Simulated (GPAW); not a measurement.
An input for GPAW 26.7.0 (GaAs (honeycomb monolayer)):

```python
import json
import numpy as np
from gpaw.mpi import world
from gpaw.response.g0w0 import G0W0

gw = G0W0('full.gpw',
    filename='gw',
    kpts=[0, 4],
    bands=(2, 6),
    ecut=60,
    nbands=164,
    truncation='2D',
    integrate_gamma='sphere',
    q0_correction=True,
    frequencies={'type': 'nonlinear', 'domega0': 0.15, 'omega2': 15.0},
    eta=0.1,
    nblocksmax=True)
gw.calculate()
res = {mode: {k: v for k, v in r.items() if k != 'sigma_eskwn'}
       for mode, r in gw.all_results.items()}

if world.rank == 0:
    with open('result.json', 'w') as f:
        json.dump(res, f, default=lambda x: x.tolist())
```

```sh
mpirun -n 4 gpaw python run.py
```

The stored states that it reads are on a 6×6×1 mesh. The cell holds 2 atoms: 1 Ga and 1 As. Its edges and angles: a = 3.972 Å, b = 3.972 Å, c = 11.400 Å, α = 90.0°, β = 90.0°, γ = 120.0°. Vacuum lies along c.

**Question.** Estimate wall time and host memory on 4 MPI ranks of Arm Neoverse V1, shared host.

It took 38 s; on shared hardware allow 19 s to 76 s. Peak host memory was 1.4 GiB.

The screening grows as filled bands × empty bands × pairs of k points, times the square of the screening basis for the matrix.

[Paths, hosts, dates, memory and timing lines, banners, echoed tables and standing remarks are left out of the program output.]

[Logs are printed without paths, hosts, clocks, repeated set-up lines and the standing remarks that a program may print on its own settings, such as how far it seeks lower states.]

[Runs of the session that timed out or met a known fault of the program may be left out.]

[Hosts, paths, dates, database ids (printed as entryN), source tags and the programs' standing remarks are cut or masked in the printed files.]
